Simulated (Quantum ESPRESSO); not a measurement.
# Wannier-interpolated electron–phonon scattering in ZrC (Fm-3m), part 2 of 5

How strongly do phonons scatter the electrons of ZrC (Fm-3m), and how dense must the meshes be?

Quantum ESPRESSO 7.5; DFT LDA, scalar-relativistic, plane waves, PseudoDojo 0.4.1 norm-conserving pseudopotentials.

So far. Step 2 (Relaxation): The volume ends at 12.51 Å³ an atom, -5.4 % from the start. Step 3 (Ground state): The Fermi level lies at 15.30 eV and the pressure is -0.035 GPa.

## Step 4: Phonons on the coarse mesh

ph.x gives the dynamical matrices and the changes of the potential on a coarse q mesh, which EPW interpolates.

ph.in

```
phonons
 &inputph
    prefix='x',
    outdir='./tmp',
    tr2_ph=1.0d-14,
    fildyn='x.dyn',
    fildvscf='dvscf',
    ldisp=.true.,
    nq1=3,
    nq2=3,
    nq3=3,
    alpha_mix(1)=0.5,
    amass(1)=91.224,
    amass(2)=12.011,
 /
```

Launch:

```bash
$ OMP_NUM_THREADS=1 mpirun -n 8 ph.x -nk 8 -in ph.in > ph.out
```

Log:

```text
[banner, memory and clock lines left out]
Program PHONON v.7.5

     ./tmp/x.save/

     IMPORTANT: XC functional enforced from input :
     Exchange-correlation= PW
                           (   1   4   0   0   0   0   0)
     Any further DFT definition will be discarded
     Please, verify this is what you really want

     G-vector sticks info

     Reading collected, re-writing distributed wavefunctions in ./tmp/

     Dynamical matrices for ( 3, 3, 3)  uniform grid of q-points
     (   4 q-points):
       N         xq(1)         xq(2)         xq(3)
       1   0.000000000   0.000000000   0.000000000
       2   0.235702260   0.235702260  -0.235702260
       3   0.471404521   0.000000000  -0.000000000
       4  -0.000000000  -0.471404521   0.471404521

     Number and degeneracy of irreps per q-point
       N         xq(1)         xq(2)         xq(3)   N irreps
       1   0.000000000   0.000000000   0.000000000       2
        3   3
       2   0.235702260   0.235702260  -0.235702260       4
        1   1   2   2
       3   0.471404521   0.000000000  -0.000000000       4
        1   1   2   2
       4  -0.000000000  -0.471404521   0.471404521       6
     No degeneracy

     Saving dvscf to file. Distribute only q points, not irreducible representations.

     Calculation of q =    0.0000000   0.0000000   0.0000000

     phonons

     bravais-lattice index     =            0
     lattice parameter (alat)  =       6.2044  a.u.
     unit-cell volume          =     168.8827 (a.u.)^3
     number of atoms/cell      =            2
     number of atomic types    =            2
     kinetic-energy cut-off    =      82.0000  Ry
     charge density cut-off    =     328.0000  Ry
     convergence threshold     =      1.0E-14
     beta                      =       0.5000
     number of iterations used =            4
     Exchange-correlation= PW
                           (   1   4   0   0   0   0   0)

     celldm(1)=    6.20440  celldm(2)=    0.00000  celldm(3)=    0.00000
     celldm(4)=    0.00000  celldm(5)=    0.00000  celldm(6)=    0.00000

     crystal axes: (cart. coord. in units of alat)
               a(1) = (  0.0000  0.7071  0.7071 )
               a(2) = (  0.7071  0.0000  0.7071 )
               a(3) = (  0.7071  0.7071  0.0000 )

     reciprocal axes: (cart. coord. in units 2 pi/alat)
               b(1) = ( -0.7071  0.7071  0.7071 )
               b(2) = (  0.7071 -0.7071  0.7071 )
               b(3) = (  0.7071  0.7071 -0.7071 )

     Atoms inside the unit cell:

     Cartesian axes

     site n.  atom      mass           positions (alat units)
        1  Zr     91.2240   tau(    1) = (    0.70711    0.70711    0.70711  )
        2  C      12.0110   tau(    2) = (    0.00000    0.00000    0.00000  )

     Computing dynamical matrix for
                    q = (   0.0000000   0.0000000   0.0000000 )

     49 Sym.Ops. (with q -> -q+G )

     G cutoff =  319.8264  (  16865 G-vectors)     FFT grid: ( 36, 36, 36)

     number of k points=    35  Marzari-Vanderbilt smearing, width (Ry)=  0.0200

     PseudoPot. # 1 for Zr read from file:
     ./pseudo/Zr.upf
     Pseudo is Norm-conserving + core correction, Zval = 12.0
     Using radial grid of 1584 points,  6 beta functions with:
                l(1) =   0
                l(2) =   0
                l(3) =   1
                l(4) =   1
                l(5) =   2
                l(6) =   2

     PseudoPot. # 2 for C  read from file:
     ./pseudo/C.upf
     Pseudo is Norm-conserving + core correction, Zval =  4.0
     Using radial grid of 1234 points,  4 beta functions with:
                l(1) =   0
                l(2) =   0
                l(3) =   1
                l(4) =   1

     Mode symmetry, O_h (m-3m)  point group:

     Atomic displacements:
     There are    2 irreducible representations

     Representation     1      3 modes -  To be done

     Representation     2      3 modes -  To be done

     Alpha used in Ewald sum =   2.8000

     Representation #   1 modes #   1   2   3

     Self-consistent Calculation

     Pert. #  1: Fermi energy shift (Ry) =     1.4540E-26     5.0154E-37
     Pert. #  2: Fermi energy shift (Ry) =     2.8273E-26     5.0154E-37
     Pert. #  3: Fermi energy shift (Ry) =     3.2850E-26     1.0031E-36

      thresh= 1.000E-02 alpha_mix =  0.500 |ddv_scf|^2 =  2.197E-07

     Pert. #  1: Fermi energy shift (Ry) =     4.8468E-27    -1.5183E-38
     Pert. #  2: Fermi energy shift (Ry) =     2.6926E-28    -1.0286E-38
     Pert. #  3: Fermi energy shift (Ry) =    -1.0501E-26     2.9387E-39

      thresh= 4.687E-05 alpha_mix =  0.500 |ddv_scf|^2 =  6.462E-09

     Pert. #  1: Fermi energy shift (Ry) =     5.3853E-28    -1.2245E-39
     Pert. #  2: Fermi energy shift (Ry) =     9.1550E-27    -6.1224E-40
     Pert. #  3: Fermi energy shift (Ry) =    -7.8087E-27     2.4489E-40

      thresh= 8.039E-06 alpha_mix =  0.500 |ddv_scf|^2 =  2.192E-10

     Pert. #  1: Fermi energy shift (Ry) =     1.2386E-26     1.8367E-40
     Pert. #  2: Fermi energy shift (Ry) =     1.0771E-27     3.6734E-40
     Pert. #  3: Fermi energy shift (Ry) =     1.6156E-27     6.1224E-41

      thresh= 1.480E-06 alpha_mix =  0.500 |ddv_scf|^2 =  1.351E-11

     Pert. #  1: Fermi energy shift (Ry) =     9.1550E-27     7.0790E-41
     Pert. #  2: Fermi energy shift (Ry) =    -2.2080E-26     7.6530E-42
     Pert. #  3: Fermi energy shift (Ry) =     2.9619E-27     0.0000E+00

      thresh= 3.676E-07 alpha_mix =  0.500 |ddv_scf|^2 =  8.027E-14

     Pert. #  1: Fermi energy shift (Ry) =     1.2386E-26    -3.0612E-41
[...]
thresh= 2.833E-08 alpha_mix =  0.500 |ddv_scf|^2 =  5.644E-16

     End of self-consistent calculation

     Convergence has been achieved

     Representation #   2 modes #   4   5   6

     Self-consistent Calculation

[...]
thresh= 1.000E-02 alpha_mix =  0.500 |ddv_scf|^2 =  1.649E-06

[...]
thresh= 1.284E-04 alpha_mix =  0.500 |ddv_scf|^2 =  2.457E-08

[...]
thresh= 1.567E-05 alpha_mix =  0.500 |ddv_scf|^2 =  2.049E-09

[...]
Pert. #  2: Fermi energy shift (Ry) =     5.3853E-27    -1.3163E-39
     Pert. #  3: Fermi energy shift (Ry) =     0.0000E+00     3.6734E-40

      thresh= 4.526E-06 alpha_mix =  0.500 |ddv_scf|^2 =  1.086E-11

     Pert. #  1: Fermi energy shift (Ry) =     2.1541E-26    -1.5306E-41
     Pert. #  2: Fermi energy shift (Ry) =    -1.6156E-26    -4.4961E-41
     Pert. #  3: Fermi energy shift (Ry) =    -1.1848E-26    -2.8699E-41

      thresh= 3.295E-07 alpha_mix =  0.500 |ddv_scf|^2 =  5.585E-13

[...]
reciprocal axes: (cart. coord. in units 2 pi/alat)
               b(1) = ( -0.707107  0.707107  0.707107 )
               b(2) = (  0.707107 -0.707107  0.707107 )
               b(3) = (  0.707107  0.707107 -0.707107 )

     PseudoPot. # 1 for Zr read from file:
     ./pseudo/Zr.upf
     Pseudo is Norm-conserving + core correction, Zval = 12.0
     Using radial grid of 1584 points,  6 beta functions with:
                l(1) =   0
                l(2) =   0
                l(3) =   1
                l(4) =   1
                l(5) =   2
                l(6) =   2

     PseudoPot. # 2 for C  read from file:
     ./pseudo/C.upf
     Pseudo is Norm-conserving + core correction, Zval =  4.0
     Using radial grid of 1234 points,  4 beta functions with:
[...]
atomic species   valence    mass     pseudopotential
     Zr               12.00    91.22400     Zr( 1.00)
     C                 4.00    12.01100     C ( 1.00)

     48 Sym. Ops., with inversion, found

   Cartesian axes

     site n.     atom                  positions (alat units)
         1        Zr     tau(   1) = (   0.7071068   0.7071068   0.7071068  )
         2        C      tau(   2) = (   0.0000000   0.0000000   0.0000000  )

     number of k points=   450  Marzari-Vanderbilt smearing, width (Ry)=  0.0200

     Number of k-points >= 100: set verbosity='high' to print them.

     Dense  grid:    16865 G-vectors     FFT dimensions: (  36,  36,  36)

     The potential is recalculated from file :
     ./tmp/_ph0/x.q_4/x.save/charge-density

     Starting wfcs are   14 atomic wfcs

     Band Structure Calculation
     Davidson diagonalization with overlap

     ethr =  6.25E-11,  avg # of iterations = 15.2

     End of band structure calculation

     Number of k-points >= 100: set verbosity='high' to print the bands.

     the Fermi energy is    15.2993 ev

     Writing config to output data dir ./tmp/_ph0/x.q_4/x.save/ :
     XML data file

     phonons

     bravais-lattice index     =            0
     lattice parameter (alat)  =       6.2044  a.u.
     unit-cell volume          =     168.8827 (a.u.)^3
     number of atoms/cell      =            2
     number of atomic types    =            2
     kinetic-energy cut-off    =      82.0000  Ry
     charge density cut-off    =     328.0000  Ry
     convergence threshold     =      1.0E-14
     beta                      =       0.5000
     number of iterations used =            4
     Exchange-correlation= PW
                           (   1   4   0   0   0   0   0)

     celldm(1)=    6.20440  celldm(2)=    0.00000  celldm(3)=    0.00000
     celldm(4)=    0.00000  celldm(5)=    0.00000  celldm(6)=    0.00000

     crystal axes: (cart. coord. in units of alat)
               a(1) = (  0.0000  0.7071  0.7071 )
               a(2) = (  0.7071  0.0000  0.7071 )
               a(3) = (  0.7071  0.7071  0.0000 )

     reciprocal axes: (cart. coord. in units 2 pi/alat)
               b(1) = ( -0.7071  0.7071  0.7071 )
               b(2) = (  0.7071 -0.7071  0.7071 )
               b(3) = (  0.7071  0.7071 -0.7071 )

     Atoms inside the unit cell:

     Cartesian axes

     site n.  atom      mass           positions (alat units)
        1  Zr     91.2240   tau(    1) = (    0.70711    0.70711    0.70711  )
        2  C      12.0110   tau(    2) = (    0.00000    0.00000    0.00000  )

     Computing dynamical matrix for
                    q = (  -0.0000000  -0.4714045   0.4714045 )

      4 Sym.Ops. (no q -> -q+G )

     G cutoff =  319.8264  (  16865 G-vectors)     FFT grid: ( 36, 36, 36)

     number of k points=   450  Marzari-Vanderbilt smearing, width (Ry)=  0.0200

     PseudoPot. # 1 for Zr read from file:
     ./pseudo/Zr.upf
     Pseudo is Norm-conserving + core correction, Zval = 12.0
     Using radial grid of 1584 points,  6 beta functions with:
[...]
l(3) =   1
                l(4) =   1
                l(5) =   2
                l(6) =   2

     PseudoPot. # 2 for C  read from file:
     ./pseudo/C.upf
     Pseudo is Norm-conserving + core correction, Zval =  4.0
     Using radial grid of 1234 points,  4 beta functions with:
                l(1) =   0
                l(2) =   0
                l(3) =   1
                l(4) =   1

     Mode symmetry, C_2v (mm2)  point group:

     Atomic displacements:
     There are    6 irreducible representations

     Representation     1      1 modes -  To be done

     Representation     2      1 modes -  To be done

     Representation     3      1 modes -  To be done

     Representation     4      1 modes -  To be done

     Representation     5      1 modes -  To be done

     Representation     6      1 modes -  To be done

     Alpha used in Ewald sum =   2.8000

     Representation #   1 mode #   1

     Self-consistent Calculation

[...]
End of self-consistent calculation

     Convergence has been achieved

     Representation #   2 mode #   2

     Self-consistent Calculation

[...]
End of self-consistent calculation

     Convergence has been achieved

     Representation #   3 mode #   3

     Self-consistent Calculation

[...]
End of self-consistent calculation

     Convergence has been achieved

     Representation #   4 mode #   4

     Self-consistent Calculation

[...]
End of self-consistent calculation

     Convergence has been achieved

     Representation #   5 mode #   5

     Self-consistent Calculation

[...]
End of self-consistent calculation

     Convergence has been achieved

     Representation #   6 mode #   6

     Self-consistent Calculation

      thresh= 1.000E-02 alpha_mix =  0.500 |ddv_scf|^2 =  1.281E-04

      thresh= 1.132E-03 alpha_mix =  0.500 |ddv_scf|^2 =  1.382E-05

      thresh= 3.718E-04 alpha_mix =  0.500 |ddv_scf|^2 =  4.172E-08

      thresh= 2.043E-05 alpha_mix =  0.500 |ddv_scf|^2 =  7.432E-10

      thresh= 2.726E-06 alpha_mix =  0.500 |ddv_scf|^2 =  1.536E-11

      thresh= 3.919E-07 alpha_mix =  0.500 |ddv_scf|^2 =  1.458E-12

      thresh= 1.208E-07 alpha_mix =  0.500 |ddv_scf|^2 =  1.107E-14

      thresh= 1.052E-08 alpha_mix =  0.500 |ddv_scf|^2 =  2.472E-16

     End of self-consistent calculation

     Convergence has been achieved

     Number of q in the star =   12
     List of q in the star:
          1  -0.000000000  -0.471404521   0.471404521
          2   0.000000000   0.471404521   0.471404521
          3  -0.000000000  -0.471404521  -0.471404521
          4   0.471404521   0.471404521   0.000000000
          5  -0.471404521   0.471404521   0.000000000
          6   0.471404521  -0.471404521   0.000000000
          7  -0.471404521  -0.471404521  -0.000000000
          8   0.000000000   0.471404521  -0.471404521
          9   0.471404521  -0.000000000  -0.471404521
         10   0.471404521   0.000000000   0.471404521
         11  -0.471404521   0.000000000  -0.471404521
         12  -0.471404521  -0.000000000   0.471404521

     Diagonalizing the dynamical matrix

     q = (   -0.000000000  -0.471404521   0.471404521 )

 **************************************************************************
     freq (    1) =       6.298460 [THz] =     210.094000 [cm-1]
     freq (    2) =       7.464370 [THz] =     248.984598 [cm-1]
     freq (    3) =       8.617079 [THz] =     287.434810 [cm-1]
     freq (    4) =      15.810723 [THz] =     527.388950 [cm-1]
     freq (    5) =      16.213276 [THz] =     540.816657 [cm-1]
     freq (    6) =      18.675858 [THz] =     622.959551 [cm-1]
 **************************************************************************

     Mode symmetry, C_2v (mm2)  point group:

     freq (   1-   1) =        210.1  [cm-1]   --> B_1  D_3  S_3
     freq (   2-   2) =        249.0  [cm-1]   --> B_2  D_4  S_4
     freq (   3-   3) =        287.4  [cm-1]   --> A_1  D_1  S_1
     freq (   4-   4) =        527.4  [cm-1]   --> B_1  D_3  S_3
     freq (   5-   5) =        540.8  [cm-1]   --> B_2  D_4  S_4
     freq (   6-   6) =        623.0  [cm-1]   --> A_1  D_1  S_1
```

The job ended after 6.5 min (8 MPI ranks of Intel Xeon Platinum 8259CL at 2.50GHz (Skylake/Cascade Lake), shared host; 51 min of CPU time).

Numbers from this step:

```yaml
lowest_frequency_off_the_zone_centre: 171.6 cm⁻¹
largest_magnitude_of_the_acoustic_modes_at_the_zone_centre_before_the_sum_rule: 7.526 cm⁻¹
```

Frequencies at the irreducible wavevectors:

```tsv
q1	q2	q3	star	mode 1 (cm⁻¹)	mode 2 (cm⁻¹)	mode 3 (cm⁻¹)	mode 4 (cm⁻¹)	mode 5 (cm⁻¹)	mode 6 (cm⁻¹)
0	0	0	1	-7.5	-7.5	-7.5	460.2	460.2	460.2
0	0	0.3333	8	171.6	171.6	285.3	514.7	514.7	648.6
0	0.3333	0.3333	6	190.2	190.2	256.3	465.6	465.6	591.1
0	0.3333	-0.3333	12	210.1	249	287.4	527.4	540.8	623
```

The lowest mode off the zone centre lies at 172 cm⁻¹ and the highest of all solved modes at 649 cm⁻¹, so the solved wavevectors are stable. The acoustic modes at the centre lie within 7.5 cm⁻¹ of zero before the sum rule is imposed.

## Step 5: Bands for the check

Bands on a path serve later as the test of the Wannier interpolation; inside the frozen window, points that lie on the coarse mesh match by construction, and those between them test it.

bands.in

```
 &control
    calculation='bands',
    prefix='x',
    outdir='./tmp',
    pseudo_dir='./pseudo',
    verbosity='high',
 /
 &system
    ibrav=0,
    nat=2,
    ntyp=2,
    ecutwfc=82.0,
    occupations='smearing',
    smearing='mv',
    degauss=0.02,
    nbnd=27,
 /
 &electrons
    conv_thr=1.0d-10,
 /
ATOMIC_SPECIES
 Zr     91.2240  Zr.upf
 C      12.0110  C.upf
CELL_PARAMETERS angstrom
     0.000000000    2.321593700    2.321593700
     2.321593700    0.000000000    2.321593700
     2.321593700    2.321593700    0.000000000
ATOMIC_POSITIONS crystal
 Zr     0.500000000   0.500000000   0.500000000
 C      0.000000000   0.000000000   0.000000000
K_POINTS crystal
37
 0.37500000 0.37500000 0.75000000 0.02702703
 0.34375000 0.34375000 0.68750000 0.02702703
 0.31250000 0.31250000 0.62500000 0.02702703
 0.28125000 0.28125000 0.56250000 0.02702703
[the list of k-points goes on]
```

Launch:

```bash
$ OMP_NUM_THREADS=1 mpirun -n 8 pw.x -nk 8 -in bands.in > bands.out
```

Log:

```text
[banner, memory and clock lines left out]
[...]
number of Kohn-Sham states=           27
     number of k points=    37  Marzari-Vanderbilt smearing, width (Ry)=  0.0200
```

Run time: 5.4 s. Hardware: 8 MPI ranks.

## Step 6: States on the coarse mesh

Wannier functions need the states on a full uniform k mesh, and the couplings need it to be a multiple of the q mesh.

nscf.in

```
 &control
    calculation='nscf',
    prefix='x',
    outdir='./tmp',
    pseudo_dir='./pseudo',
    verbosity='high',
 /
 &system
    ibrav=0,
    nat=2,
    ntyp=2,
    ecutwfc=82.0,
    occupations='smearing',
    smearing='mv',
    degauss=0.02,
    nbnd=27,
 /
 &electrons
    conv_thr=1.0d-11,
 /
ATOMIC_SPECIES
 Zr     91.2240  Zr.upf
 C      12.0110  C.upf
CELL_PARAMETERS angstrom
     0.000000000    2.321593700    2.321593700
     2.321593700    0.000000000    2.321593700
     2.321593700    2.321593700    0.000000000
ATOMIC_POSITIONS crystal
 Zr     0.500000000   0.500000000   0.500000000
 C      0.000000000   0.000000000   0.000000000
K_POINTS crystal
729
 0.00000000 0.00000000 0.00000000 0.00137174
 0.00000000 0.00000000 0.11111111 0.00137174
 0.00000000 0.00000000 0.22222222 0.00137174
 0.00000000 0.00000000 0.33333333 0.00137174
[the list of k-points goes on]
```

Launch:

```bash
$ OMP_NUM_THREADS=1 mpirun -n 8 pw.x -nk 8 -in nscf.in > nscf.out
```

Log:

```text
[banner, memory and clock lines left out]
[...]
number of Kohn-Sham states=           27
     the Fermi energy is    15.2993 ev
```

It took 81 s on 8 MPI ranks; 11 min of CPU time.

(Part 2 of 5 ends here.)

[The logs of pw.x and epw.x are selected lines.]

[Logs are printed without paths, hosts, clocks, repeated set-up lines and the standing remarks that a program may print on its own settings, such as how far it seeks lower states.]

[Hosts, paths, dates, database ids (printed as entryN), source tags and the programs' standing remarks are cut or masked in the printed files.]
